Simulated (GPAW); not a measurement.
**RhI3 monolayer: work function by functional and basis**

How far do functional and basis move the work function of RhI3 monolayer? Where a layer proves gapped, the work function hangs on where the smearing puts the Fermi level, and the band edges take its place.

Method: GPAW, PAW setups; layer in a repeated cell with vacuum, relaxation of atoms and in-plane cell, in the first sound run; inputs show where later runs differ, in GPAW 26.7.0.

**1. Set-up**

The cell holds 8 atoms: 6 I and 2 Rh. Cell: a = 6.976 Å, b = 6.976 Å, c = 21.181 Å, α = 90.0°, β = 90.0°, γ = 120.0°. Vacuum lies along c.

**2. Relaxation**

Forces are removed first; all later runs use this geometry.

Contents of run.py:

```python
import json
import numpy as np
from ase import Atoms
from ase.filters import FrechetCellFilter
from ase.optimize import BFGS
from gpaw import GPAW, PW

slab = Atoms(
    ['I', 'I', 'I', 'Rh', 'Rh', 'I', 'I', 'I'],
    positions=[
        [4.46496, 0.00000, 9.00000],
        [-2.23248, 3.86677, 9.00000],
        [1.25577, 2.17506, 9.00000],
        [-0.00000, 4.02788, 10.59064],
        [3.48825, 2.01394, 10.59064],
        [2.51154, 0.00000, 12.18128],
        [-1.25577, 2.17506, 12.18128],
        [2.23248, 3.86677, 12.18128]],
    cell=[[6.9765, 0.0, 0.0], [-3.48825, 6.04183, 0.0], [0.0, 0.0, 21.1813]],
    pbc=[True, True, True])

slab.calc = GPAW(mode=PW(600), xc='PBE', kpts={'size': (6, 6, 1), 'gamma': True},
                 occupations={'name': 'fermi-dirac', 'width': 0.05}, nbands='160%',
                 convergence={'density': 1e-05}, maxiter=200,
                 symmetry={'tolerance': 1e-3}, txt='slab.txt')
result = {}
# The in-plane cell is free; stress needs a cell that repeats along all three vectors
path = []
opt = BFGS(FrechetCellFilter(slab, mask=[1, 1, 0, 0, 0, 1]), maxstep=0.2)
opt.attach(lambda: path.append((slab.get_potential_energy(), slab.positions.tolist(), slab.get_forces().tolist())))
result['relaxed'] = bool(opt.run(fmax=0.02, steps=45))
result['path'] = path
result['cell'] = slab.cell.tolist()
print('in-plane lattice', slab.cell.cellpar().round(4)[[0, 1, 5]])
energy = slab.get_potential_energy()
fermi = slab.calc.get_fermi_level()
v = slab.calc.get_electrostatic_potential().mean((0, 1)) - fermi
n = slab.calc.get_pseudo_density().mean((0, 1))
L = slab.cell[2, 2]
z = np.arange(len(v)) * L / len(v)
low, high = slab.positions[:, 2].min(), slab.positions[:, 2].max()
below, above = np.interp([low - 6.8, high + 6.8], z, v)
slopes = [np.interp(x, z, np.gradient(v, z)) for x in (low - 6.8, high + 6.8)]
eps = np.array([[slab.calc.get_eigenvalues(k, s) for k in range(len(slab.calc.get_ibz_k_points()))]
                for s in range(slab.calc.get_number_of_spins())]) - fermi
top, bottom = eps[eps < 0].max(), eps[eps > 0].min()
dipole = slab.get_dipole_moment()[2]
print(f'energy {energy:.4f} eV, Fermi level {fermi:.4f} eV, dipole {dipole:.5f} e A')
print(f'potential 6.8 A off the faces, from the Fermi level: lower {below:.4f} eV, upper {above:.4f} eV')
print(f'slope of the potential there: lower {slopes[0]:.5f}, upper {slopes[1]:.5f} eV/A')
print(f'nearest levels on the mesh: {top:.4f} and {bottom:.4f} eV')
print('magnetic moment', round(slab.get_magnetic_moment(), 3))
result.update(energy=energy, fermi=fermi, dipole=dipole, below=below, above=above, slopes=slopes, edges=[top, bottom],
              z=z.tolist(), v=v.tolist(), n=n.tolist(), positions=slab.positions.tolist(),
              forces=slab.get_forces(apply_constraint=False).tolist(), moments=slab.get_magnetic_moments().tolist())
json.dump(result, open('result.json', 'w'))
```

The run is started by

```bash
> OMP_NUM_THREADS=1 OPENBLAS_NUM_THREADS=1 python run.py
```

The program printed:

```text
Step          Energy          fmax
BFGS:    0      -25.577466        0.521709
BFGS:    1      -25.603237        0.462234
BFGS:    2      -25.688141        0.118991
BFGS:    3      -25.690077        0.093544
BFGS:    4      -25.691158        0.088099
BFGS:    5      -25.697409        0.063049
BFGS:    6      -25.699512        0.038806
BFGS:    7      -25.700124        0.018986
in-plane lattice [  6.9462   6.9462 120.    ]
energy -25.7001 eV, Fermi level -2.0970 eV, dipole -0.00017 e A
potential 6.8 A off the faces, from the Fermi level: lower 4.9765 eV, upper 4.9771 eV
slope of the potential there: lower -0.00018, upper -0.00011 eV/A
nearest levels on the mesh: -0.6182 and 0.6303 eV
magnetic moment 0.0
```

Elapsed: 25 min, on 1 thread of Intel Xeon Platinum 8488C (Sapphire Rapids), shared host; peak memory 1.2 GiB.

Numbers from this step:

| Property | Result |
| --- | --- |
| dipole along the normal | -1.69e-4 e·Å |
| levels nearest the Fermi level on the mesh | -0.6182, 0.6303 eV from the Fermi level |

The electrostatic potential energy of an electron (without an applied field's), less the Fermi level, planar mean by z:

z (Å), electrostatic potential energy of an electron (without an applied field's), less the Fermi level, planar mean (eV) and a bar from the least value:
```
        0        5.0 ##############################
        1        5.0 ##############################
        2        5.0 ##############################
        3        5.0 ##############################
        4        5.0 ##############################
        5        5.0 ##############################
        6        5.0 ##############################
        7        4.8 ##############################
        8        2.6 ##########################
        9      -15.5 
       10       -2.7 ###################
       11       -3.3 ##################
       12      -15.3 
       13        1.0 ########################
       14        4.8 ##############################
       15        5.0 ##############################
       16        5.0 ##############################
       17        5.0 ##############################
       18        5.0 ##############################
       19        5.0 ##############################
       20        5.0 ##############################
       21        5.0 ##############################
```

Pseudo valence density, planar mean against z:

| z (Å) | pseudo valence density, planar mean (e/Å³) |
| --- | --- |
| 5.5 | 8.3e-5 |
| 6.0 | 3.4e-4 |
| 6.5 | 0.00145 |
| 7.0 | 0.00629 |
| 7.5 | 0.0272 |
| 8.0 | 0.106 |
| 8.5 | 0.261 |
| 9.0 | 0.142 |
| 9.5 | 0.313 |
| 10.0 | 0.349 |
| 10.5 | 0.787 |
| 11.0 | 0.460 |
| 11.5 | 0.336 |
| 12.0 | 0.162 |
| 12.5 | 0.259 |
| 13.0 | 0.161 |
| 13.5 | 0.0455 |
| 14.0 | 0.0107 |
| 14.5 | 0.00245 |
| 15.0 | 5.7e-4 |
| 15.5 | 1.4e-4 |
| 16.0 | 3.4e-5 |

The relaxation lowered the energy of the cell by 0.123 eV (energies extrapolated to zero smearing; the optimiser's log prints free energies). The largest force left on a free atom is 0.0051 eV/Å.

**3. Plane waves, PBE**

The work function is the vacuum plateau of the electrostatic potential less the Fermi level; a dipole layer lets the two faces have plateaus of their own.

This step: GPAW, PAW setups; slab in vacuum (GPAW 26.7.0).

The cell differs from the one that the last finished run ended in (c 21.181 → 21.031 Å).

Contents of run.py:

```python
import json
import numpy as np
from ase import Atoms
from gpaw import GPAW, PW

slab = Atoms(
    ['I', 'I', 'I', 'Rh', 'Rh', 'I', 'I', 'I'],
    positions=[
        [4.45957, -0.00000, 9.00000],
        [-2.22979, 3.86211, 9.00000],
        [1.24331, 2.15349, 9.00000],
        [-0.00000, 4.01039, 10.51545],
        [3.47310, 2.00519, 10.51545],
        [2.48663, 0.00000, 12.03089],
        [-1.24331, 2.15349, 12.03089],
        [2.22979, 3.86211, 12.03089]],
    cell=[[6.9462, -0.0, 0.0], [-3.4731, 6.01559, 0.0], [0.0, 0.0, 21.0309]],
    pbc=[True, True, False])

slab.calc = GPAW(mode=PW(400), xc='PBE', kpts={'size': (6, 6, 1), 'gamma': True},
                 occupations={'name': 'fermi-dirac', 'width': 0.05}, nbands='160%',
                 convergence={'density': 1e-05}, maxiter=200,
                 poissonsolver={'dipolelayer': 'xy'},
                 symmetry={'tolerance': 1e-3}, txt='slab.txt')
result = {}
energy = slab.get_potential_energy()
fermi = slab.calc.get_fermi_level()
v = slab.calc.get_electrostatic_potential().mean((0, 1)) - fermi
n = slab.calc.get_pseudo_density().mean((0, 1))
L = slab.cell[2, 2]
z = np.arange(len(v)) * L / len(v)
low, high = slab.positions[:, 2].min(), slab.positions[:, 2].max()
below, above = np.interp([low - 6.8, high + 6.8], z, v)
slopes = [np.interp(x, z, np.gradient(v, z)) for x in (low - 6.8, high + 6.8)]
eps = np.array([[slab.calc.get_eigenvalues(k, s) for k in range(len(slab.calc.get_ibz_k_points()))]
                for s in range(slab.calc.get_number_of_spins())]) - fermi
top, bottom = eps[eps < 0].max(), eps[eps > 0].min()
dipole = slab.get_dipole_moment()[2]
print(f'energy {energy:.4f} eV, Fermi level {fermi:.4f} eV, dipole {dipole:.5f} e A')
print(f'potential 6.8 A off the faces, from the Fermi level: lower {below:.4f} eV, upper {above:.4f} eV')
print(f'slope of the potential there: lower {slopes[0]:.5f}, upper {slopes[1]:.5f} eV/A')
print(f'nearest levels on the mesh: {top:.4f} and {bottom:.4f} eV')
print('magnetic moment', round(slab.get_magnetic_moment(), 3))
result.update(energy=energy, fermi=fermi, dipole=dipole, below=below, above=above, slopes=slopes, edges=[top, bottom],
              z=z.tolist(), v=v.tolist(), n=n.tolist(), positions=slab.positions.tolist(),
              forces=slab.get_forces(apply_constraint=False).tolist(), moments=slab.get_magnetic_moments().tolist())
json.dump(result, open('result.json', 'w'))
```

The program printed:

```text
energy -25.6200 eV, Fermi level -2.0756 eV, dipole 0.00024 e A
potential 6.8 A off the faces, from the Fermi level: lower 4.9754 eV, upper 4.9767 eV
slope of the potential there: lower -0.00003, upper 0.00003 eV/A
nearest levels on the mesh: -0.6184 and 0.6307 eV
magnetic moment 0.0
```

It took 2.8 min on 1 thread; peak memory 0.48 GiB.

Numbers from this step:

```yaml
dipole_along_the_normal: 2.38e-4 e·Å
levels_nearest_the_fermi_level_on_the_mesh: -0.6184, 0.6307 eV from the Fermi level
upper_work_function: 4.977 eV
lower_work_function: 4.975 eV
upper_ionisation_energy: 5.595 eV
```

Electrostatic potential energy of an electron (without an applied field's), less the Fermi level, planar mean against z:

z (Å), electrostatic potential energy of an electron (without an applied field's), less the Fermi level, planar mean (eV) and a bar from the least value:
```
      0.0        5.0 ##############################
      0.5        5.0 ##############################
      1.0        5.0 ##############################
      1.5        5.0 ##############################
      2.0        5.0 ##############################
      2.5        5.0 ##############################
      3.0        5.0 ##############################
      3.5        5.0 ##############################
      4.0        5.0 ##############################
      4.5        5.0 ##############################
      5.0        5.0 ##############################
      5.5        5.0 ##############################
      6.0        5.0 ##############################
      6.5        4.9 ##############################
      7.0        4.8 ##############################
      7.5        4.3 #############################
      8.0        2.0 ##########################
      8.5       -6.1 ##############
      9.0      -15.8 
      9.5       -7.1 ############
     10.0       -2.8 ###################
     10.5       -5.4 ###############
     11.0       -2.9 ###################
     11.5       -6.5 #############
     12.0      -15.7 
     12.5       -6.9 #############
     13.0        1.7 #########################
     13.5        4.2 #############################
     14.0        4.8 ##############################
     14.5        4.9 ##############################
     15.0        5.0 ##############################
     15.5        5.0 ##############################
     16.0        5.0 ##############################
     16.5        5.0 ##############################
     17.0        5.0 ##############################
     17.5        5.0 ##############################
     18.0        5.0 ##############################
     18.5        5.0 ##############################
     19.0        5.0 ##############################
     19.5        5.0 ##############################
     20.0        5.0 ##############################
     20.5        5.0 ##############################
```

Pseudo valence density, planar mean against z:

z (Å), pseudo valence density, planar mean (e/Å³) and a bar from the least value:
```
     0.00      0.000 
     0.64      0.000 
     1.07      0.000 
     1.72      0.000 
     2.15      0.000 
     2.79      0.000 
     3.43      0.000 
     3.86      0.000 
     4.51      0.000 
     5.15      0.000 
     5.58      0.000 
     6.22      0.001 
     6.65      0.003 
     7.30      0.018 #
     7.94      0.108 #####
     8.37      0.252 ###########
     9.01      0.137 ######
     9.66      0.337 ###############
    10.09      0.428 ###################
    10.73      0.683 ##############################
    11.16      0.330 ##############
    11.80      0.225 ##########
    12.45      0.268 ############
    12.88      0.178 ########
    13.52      0.034 #
    14.16      0.005 
    14.59      0.001 
    15.24      0.000 
    15.67      0.000 
    16.31      0.000 
    16.95      0.000 
    17.38      0.000 
    18.03      0.000 
    18.67      0.000 
    19.10      0.000 
    19.74      0.000 
    20.17      0.000 
    20.82      0.000
```

The layer is gapped, so the Fermi level lies somewhere inside the gap, set by smearing and numerics, and these work functions are no property of the material; the band edges below the vacuum level are. The potential is flat to 3.1e-5 eV/Å where it is read, so the vacuum is wide enough.

**4. Self-consistent run: xc = "RPBE"**

The same geometry under RPBE, to see how far the functional moves the levels against the vacuum.

Edit run.py of step 3 so:

```diff
@@ -19,3 +19,3 @@
 
-slab.calc = GPAW(mode=PW(400), xc='PBE', kpts={'size': (6, 6, 1), 'gamma': True},
+slab.calc = GPAW(mode=PW(400), xc='RPBE', kpts={'size': (6, 6, 1), 'gamma': True},
                  occupations={'name': 'fermi-dirac', 'width': 0.05}, nbands='160%',
```

The program printed:

```text
energy -22.9169 eV, Fermi level -1.9882 eV, dipole 0.00024 e A
potential 6.8 A off the faces, from the Fermi level: lower 4.8898 eV, upper 4.8911 eV
slope of the potential there: lower -0.00003, upper 0.00003 eV/A
nearest levels on the mesh: -0.6303 and 0.6431 eV
magnetic moment 0.0
```

Elapsed: 2.8 min, on 1 thread; peak memory 0.48 GiB.

This step gave:

```
dipole along the normal                    : 2.35e-4 e·Å
levels nearest the Fermi level on the mesh : -0.6303, 0.6431 eV from the Fermi level
upper work function                        : 4.891 eV
lower work function                        : 4.890 eV
upper ionisation energy                    : 5.521 eV
```

Electrostatic potential energy of an electron (without an applied field's), less the Fermi level, planar mean against z:

| z (Å) | electrostatic potential energy of an electron (without an applied field's), less the Fermi level, planar mean (eV) |
| --- | --- |
| 0.0 | 4.89 |
| 0.5 | 4.89 |
| 1.0 | 4.89 |
| 1.5 | 4.89 |
| 2.0 | 4.89 |
| 2.5 | 4.89 |
| 3.0 | 4.89 |
| 3.5 | 4.89 |
| 4.0 | 4.89 |
| 4.5 | 4.89 |
| 5.0 | 4.89 |
| 5.5 | 4.89 |
| 6.0 | 4.88 |
| 6.5 | 4.85 |
| 7.0 | 4.72 |
| 7.5 | 4.18 |
| 8.0 | 1.89 |
| 8.5 | -6.17 |
| 9.0 | -15.9 |
| 9.5 | -7.23 |
| 10.0 | -2.88 |
| 10.5 | -5.45 |
| 11.0 | -3.01 |
| 11.5 | -6.58 |
| 12.0 | -15.8 |
| 12.5 | -6.95 |
| 13.0 | 1.64 |
| 13.5 | 4.11 |
| 14.0 | 4.70 |
| 14.5 | 4.85 |
| 15.0 | 4.88 |
| 15.5 | 4.89 |
| 16.0 | 4.89 |
| 16.5 | 4.89 |
| 17.0 | 4.89 |
| 17.5 | 4.89 |
| 18.0 | 4.89 |
| 18.5 | 4.89 |
| 19.0 | 4.89 |
| 19.5 | 4.89 |
| 20.0 | 4.89 |
| 20.5 | 4.89 |

The pseudo valence density, planar mean by z:

| z (Å) | pseudo valence density, planar mean (e/Å³) |
| --- | --- |
| 0.00 | 1.1e-6 |
| 0.64 | -1.1e-6 |
| 1.07 | -1.1e-6 |
| 1.72 | 1.2e-6 |
| 2.15 | 1.2e-6 |
| 2.79 | -1.1e-6 |
| 3.43 | 1.7e-6 |
| 3.86 | 2.6e-6 |
| 4.51 | 5.3e-6 |
| 5.15 | 4.3e-5 |
| 5.58 | 1.4e-4 |
| 6.22 | 8.3e-4 |
| 6.65 | 0.00278 |
| 7.30 | 0.0180 |
| 7.94 | 0.108 |
| 8.37 | 0.252 |
| 9.01 | 0.137 |
| 9.66 | 0.336 |
| 10.09 | 0.428 |
| 10.73 | 0.684 |
| 11.16 | 0.330 |
| 11.80 | 0.225 |
| 12.45 | 0.268 |
| 12.88 | 0.178 |
| 13.52 | 0.0336 |
| 14.16 | 0.00515 |
| 14.59 | 0.00152 |
| 15.24 | 2.5e-4 |
| 15.67 | 7.3e-5 |
| 16.31 | 1.4e-5 |
| 16.95 | 0 |
| 17.38 | 0 |
| 18.03 | 1.4e-6 |
| 18.67 | -1.2e-6 |
| 19.10 | -1.1e-6 |
| 19.74 | 1.1e-6 |
| 20.17 | 1.1e-6 |
| 20.82 | -1.1e-6 |

Force by atom:

| atom | x (eV/Å) | y (eV/Å) | z (eV/Å) | size |
| --- | --- | --- | --- | --- |
| I1 | 0.069 | 0.000 | -0.194 | 0.206 |
| I2 | -0.034 | 0.060 | -0.194 | 0.206 |
| I3 | -0.034 | -0.060 | -0.194 | 0.206 |
| Rh4 | 0.000 | 0.000 | 0.000 | 0.000 |
| Rh5 | 0.000 | 0.000 | 0.000 | 0.000 |
| I6 | -0.069 | 0.000 | 0.194 | 0.206 |
| I7 | 0.034 | -0.060 | 0.194 | 0.206 |
| I8 | 0.034 | 0.060 | 0.194 | 0.206 |

The highest filled level lies 0.630 eV under the Fermi level, so the ionisation energy from the upper face is 4.891 + 0.630 = 5.521 eV, against 5.595 eV in the base run.

**5. OptPBE vdW: xc = "optPBE-vdW"**

The same geometry under optPBE-vdW, to see how far the functional moves the levels against the vacuum (the van der Waals functionals take revPBE setups).

Edit run.py of step 4 so:

```diff
@@ -19,3 +19,3 @@
 
-slab.calc = GPAW(mode=PW(400), xc='RPBE', kpts={'size': (6, 6, 1), 'gamma': True},
+slab.calc = GPAW(mode=PW(400), xc='optPBE-vdW', kpts={'size': (6, 6, 1), 'gamma': True},
                  occupations={'name': 'fermi-dirac', 'width': 0.05}, nbands='160%',
```

The program printed:

```text
energy -144.1853 eV, Fermi level -2.2613 eV, dipole 0.00024 e A
potential 6.8 A off the faces, from the Fermi level: lower 5.2082 eV, upper 5.2094 eV
slope of the potential there: lower -0.00003, upper 0.00003 eV/A
nearest levels on the mesh: -0.6240 and 0.6392 eV
magnetic moment 0.0
```

Run time: 3.9 min. Hardware: 1 thread; peak memory 1.1 GiB.

This step gave:

| Quantity | Value |
| --- | --- |
| dipole along the normal | 2.36e-4 e·Å |
| levels nearest the Fermi level on the mesh | -0.6240, 0.6392 eV from the Fermi level |
| upper work function | 5.209 eV |
| lower work function | 5.208 eV |
| upper ionisation energy | 5.833 eV |

The electrostatic potential energy of an electron (without an applied field's), less the Fermi level, planar mean by z:

z (Å), electrostatic potential energy of an electron (without an applied field's), less the Fermi level, planar mean (eV) and a bar from the least value:
```
        0        5.2 ##############################
        1        5.2 ##############################
        2        5.2 ##############################
        3        5.2 ##############################
        4        5.2 ##############################
        5        5.2 ##############################
        6        5.2 ##############################
        7        5.0 ##############################
        8        2.1 ##########################
        9      -15.7 
       10       -2.7 ###################
       11       -2.9 ##################
       12      -15.7 
       13        1.9 #########################
       14        5.0 ##############################
       15        5.2 ##############################
       16        5.2 ##############################
       17        5.2 ##############################
       18        5.2 ##############################
       19        5.2 ##############################
       20        5.2 ##############################
```

The highest filled level lies 0.624 eV under the Fermi level, so the ionisation energy from the upper face is 5.209 + 0.624 = 5.833 eV, against 5.595 eV in the base run.

(Continued in part 2 of 2.)

[Logs are printed without paths, hosts, clocks, repeated set-up lines and the standing remarks that a program may print on its own settings, such as how far it seeks lower states.]

[Hosts, paths, dates, database ids (printed as entryN), source tags and the programs' standing remarks are cut or masked in the printed files.]
